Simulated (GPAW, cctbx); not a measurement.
# How far are the atoms of LiBi2 from free atoms?

Question: by how much does bonding change the X-ray structure factors of LiBi2, how firmly does DFT give the change, and what does a routine refinement make of it?

The cell comes from substitution in a known structure type and wasn't matched to any measured phase. All numbers below are calculated.

**1. Relax the structure**

The density hangs on the geometry, so cell and atoms are relaxed first, with the symmetry held. The cutoff is set higher than for the density because stress converges slowly with plane waves.

Settings: GPAW 26.7.0, PBE, 670 eV, 4×4×4 k-points, Fermi–Dirac width 0.1 eV, BFGS to 0.03 eV/Å.

```text
cell
1.0
     0.000000000    3.971000000    3.971000000
     3.971000000    0.000000000    3.971000000
     3.971000000    3.971000000    0.000000000
Bi Li
4 2
Direct
0.625000000 0.125000000 0.625000000
0.625000000 0.625000000 0.125000000
0.625000000 0.625000000 0.625000000
0.125000000 0.625000000 0.625000000
0.250000000 0.250000000 0.250000000
0.000000000 0.000000000 0.000000000
```

```console
$ OMP_NUM_THREADS=1 mpirun -n 4 gpaw python run.py > gpaw.log
```

```text
BFGS:    0      -15.192435        6.197652
BFGS:    1      -16.723378        5.336694
BFGS:    2      -18.827244        4.040705
BFGS:    3      -20.390272        2.928550
...
BFGS:    6      -22.563618        0.485532
BFGS:    7      -22.651583        0.068306
BFGS:    8      -22.653633        0.004047
cell  6.5930 6.5930 6.5930  60.00 60.00 60.00
volume 202.647 A^3, largest force 0.000 eV/A, largest stress 0.02 GPa
```

The cell moved far, while the k-mesh and basis were chosen for the start, so the final shape may be somewhat biased.

After 8 steps the volume has changed by +61.8 % and the energy by -7.461 eV; the largest stress left is 0.02 GPa. It took 2.2 min on 4 cores of Arm Neoverse V1 (shared host), peak memory 1.3 GiB.

Relaxed structure: Fd-3m (no. 227, origin choice 1), a = 9.3240 Å, b = 9.3240 Å, c = 9.3240 Å, α = 90.00°, β = 90.00°, γ = 90.00°.

```
atom  mult.    x    y    z
 Bi1     16  3/8  5/8  7/8
 Li1      8  1/4  1/4  3/4
```

**2. Density and charge transfer**

X-rays see the whole electron density, so the PAW density is rebuilt with its core regions. Subtracting spherical free atoms from the same code cancels the cores and leaves the deformation density Δρ, the part due to bonding.

Settings: PBE, 550 eV, 5×5×5 k-points, Fermi–Dirac width 0.1 eV; primitive cell of 6 atoms.

```console
$ OMP_NUM_THREADS=1 mpirun -n 4 gpaw python run.py > gpaw.log
```

```text
|iter:   1|       0s |  -22.239588 | -0.36 |       |
|iter:   2|       1s |  -22.263435 | -2.34 | -1.70 |
|iter:   3|       3s |  -22.406662 | -2.54 | -1.73 |
...
|iter:   8|      11s |  -22.271980c| -6.39 | -4.11c|
|iter:   9|      13s |  -22.271977c| -6.80 | -4.46c|
|iter:  10|      14s |  -22.271978c| -7.48c| -5.23c|
```

```text
grid (72, 72, 72)  electrons 338.000  moved by bonding 0.574 e
deformation density beyond 0.5 A of the nuclei: max 0.018, min -0.031 e/A^3
atom        x       y       z   Voronoi charge  moment
Bi1    0.1250  0.6250  0.1250     -0.070       0.00
Bi2    0.1250  0.1250  0.6250     -0.070       0.00
Bi3    0.1250  0.1250  0.1250     -0.070       0.00
Bi4    0.6250  0.1250  0.1250     -0.070       0.00
Li5    0.7500  0.7500  0.7500      0.140       0.00
Li6    0.5000  0.5000  0.5000      0.140       0.00
mean inner potential of superposed free atoms 14.254 V
total magnetic moment 0.000 muB
```

Deformation density in a plane through the shortest contact of the Bi atom at the origin, in 0.01 e/Å³ (clipped at ±99); x from -1.6 to 4.9 Å, y from 2.4 down to -2.4 Å:

```text
  0   0   0   0   1   0   1  -2  -2   1   0   1   0   0   0   0
  0   0   0   1   1   1  -1   0   0  -1   1   1   1   0   0   0
  0   0   0   1   1   2   1   0   0   1   2   1   1   0   0   0
  1   1   0   0   0   1   1   1   1   1   1   0   0   0   1   1
  1   1  -1   0   1  -1   0   0   0   0  -1   1   0  -1   1   1
  2   0   1  -2   .   0  -2   1   1  -2   0   .  -2   1   0   2
  1   0   0   .   .  -2  -1   1   1  -1  -2   .   .   0   0   1
  1  -1   0  -3   .  -1  -1   1   1  -1  -1   .  -3   0  -1   1
  1   0  -1   1   0   0   0   1   1   0   0   0   1  -1   0   1
  1   1   1   0   0   0   0   1   1   0   0   0   0   1   1   1
 -1   0   2   2   1   0   0   0   0   0   0   1   2   2   0  -1
  0  -1   0   1   1   0   0   0   0   0   0   1   1   0  -1   0
 -3  -1  -1   0   1   0   0   0   0   0   0   1   0  -1  -1  -3
```

Atoms in or within 0.15 Å of the plane: Bi (0.0, 0.0), Bi (3.3, 0.0) Å. Dots mark points within about 0.45 Å of a nucleus; large values next to them are atomic features.

Bi gains most (-0.07 e) and Li loses most (+0.14 e), as electronegativity suggests. Along the shortest contact from the Bi atom at the map's origin, Bi–Bi at 3.30 Å, Δρ is +0.01 e/Å³ at the midpoint: little piles up between the atoms, as is usual in a metallic crystal, which this run finds. Point values carry grid noise of about 0.01 e/Å³. The run needed 10 iterations, 22 s.

**3. From the density to structure factors**

The Fourier components of Δρ, added to those of the free atoms, give the static X-ray structure factors; the Mott–Bethe relation turns them into the Fourier components V of the potential that fast electrons feel.

```text
static structure factors of the conventional cell: F in electrons, V (Mott-Bethe) in volts
   h  k  l      d  |F| table  |F| free   |F| DFT   change   |V| free  |V| DFT  change %
   1  1  1  5.3832   618.938   618.557   619.195    0.638     4.666    4.561     -2.2
   0  2  2  3.2965    15.171    15.145    14.600   -0.544     0.544    0.578      6.1
   1  3  1  2.8113   586.474   586.183   585.863   -0.319     4.236    4.250      0.3
   2  2  2  2.6916  1142.052  1141.546  1140.782   -0.764     7.638    7.669      0.4
   0  4  0  2.3310  1090.759  1090.413  1089.701   -0.712     6.562    6.584      0.3
   1  3  3  2.1391   530.466   530.348   530.078   -0.271     3.019    3.026      0.2
   2  4  2  1.9033    12.783    12.722    12.600   -0.122     0.231    0.234      1.1
   3  3  3  1.7944   520.906   520.784   521.065    0.282     2.916    2.911     -0.2
   1  5  1  1.7944   520.906   520.784   520.773   -0.010     2.916    2.917      0.0
   0  4  4  1.6483  1006.843  1006.651  1006.868    0.217     5.305    5.302     -0.1
   1  5  3  1.5760   481.033   481.020   481.120    0.100     2.332    2.330     -0.1
   2  4  4  1.5540     0.000     0.000     0.075    0.075     0.000    0.001        -
   0  6  2  1.4743    11.350    11.272    11.374    0.102     0.156    0.155     -0.8
   3  5  3  1.4219   477.939   477.783   477.938    0.155     2.323    2.321     -0.1
```

The largest X-ray change among the ordinary reflections is -0.76 e on 222, 0.1 % of |F|. For electrons V goes as (Z − F)/g², so a change of F counts against Z − F, which is small at low angle and wherever the atoms' terms cancel: |V| of 022 moves by +6.1 % (0.54 to 0.58 V) against -3.6 % in |F|. 244 vanishes for spherical atoms and reaches 0.07 e through aspherical density alone. The tabulated Hartree–Fock atoms differ from the free DFT atoms by up to 0.50 e, so the choice of reference atom matters too.

**4. Which functional?**

The same geometry is run with other functionals, to see whether the bonding signal is larger than the spread between approximations. Free atoms are LDA for LDA and PBE otherwise; meta-GGAs and hybrids keep PBE cores. Any other changed setting is in the row's label.

| run | ΔF 222 (e) | ΔF 040 (e) | ΔF 111 (e) | q(Bi) (e) | moved (e) | time |
| --- | --- | --- | --- | --- | --- | --- |
| PBE | -0.764 | -0.712 | +0.638 | -0.070 | 0.574 | 22 s |
| LDA | -0.770 | -0.739 | +0.689 | -0.075 | 0.587 | 22 s |
| r2SCAN | -0.822 | -0.880 | +0.938 | -0.106 | 0.704 | 2.9 min |

At the base's settings ΔF(222) spans -0.822 to -0.764 e, a spread of 8 % of the PBE value; over the three listed reflections the spread is at most 47 %, so the sign holds and the size hangs on the functional. Times are from shared hosts.

**5. What a spherical-atom refinement makes of it**

Routine crystallography fits spherical atoms. To see the bias, intensities are simulated from tabulated atoms plus the DFT change ΔF, so that bonding alone can misfit (8914 reflections of the full sphere, merged to the counts below, to 0.45 Å, 1 % proportional noise plus counting noise, assumed isotropic U as listed, Δρ smeared by the mean U) and refined with cctbx over different ranges.

```
                    range  data      R1  GooF  U Bi1 (true 0.0041)  U Li1 (true 0.0107)  largest shift (Å)  Δρ max, min (e/Å³)
                 all data   262  0.0015  0.96               0.0041               0.0109             0.0000         0.23, -0.34
 low resolution, d > 0.84    50  0.0013  0.90               0.0041               0.0118             0.0000         0.10, -0.16
     high order, d < 0.75   195  0.0016  0.96               0.0041               0.0106             0.0000         0.27, -0.31
occupancies free, d > 0.7    80  0.0013  1.00               0.0041               0.0104             0.0000         0.13, -0.13
```

With all data GooF is 0.96, so at this noise the bonding hardly shows; the top residual peak, near noise level, lies 1.42 Å from Bi and 2.54 Å from Li. No U is off by more than 3 s.u. at low resolution. Symmetry fixes every coordinate, so the shifts are zero by construction. With Bi1 held at 1 and the scale free, the other occupancies refine to Li1 0.983(0.024), within three s.u. of full. Reflections that vanish for spherical atoms get no phase and drop out of the difference map, which therefore understates the bond peaks.

**6. Answer**

Bonding moves 0.57 e in the primitive cell of LiBi2 and changes the ordinary structure factors of the conventional cell in the table above by at most 0.76 e (222, 0.1 %), and among reflections above 2 % of the strongest by up to 0.1 % (111); it gives 244, zero for spherical atoms, 0.07 e. The shortest bond, Bi–Bi, has Δρ = +0.01 e/Å³ at its midpoint, with no localised bond charge. At the base's settings ΔF(222) spans -0.822 to -0.764 e, a spread of 8 % of the PBE value; over the three listed reflections the spread is at most 47 %, so the sign holds and the size hangs on the functional. With all data GooF is 0.96, so at this noise the bonding hardly shows. Limits: static density, frozen cores, no spin–orbit coupling.

[Outputs are excerpts: Python notices, other lines and further rows are left out; steps that failed or that the build refused (PBEsol, TPSS) are not shown.]

[Logs are printed without paths, hosts, clocks, repeated set-up lines and the standing remarks that a program may print on its own settings, such as how far it seeks lower states.]
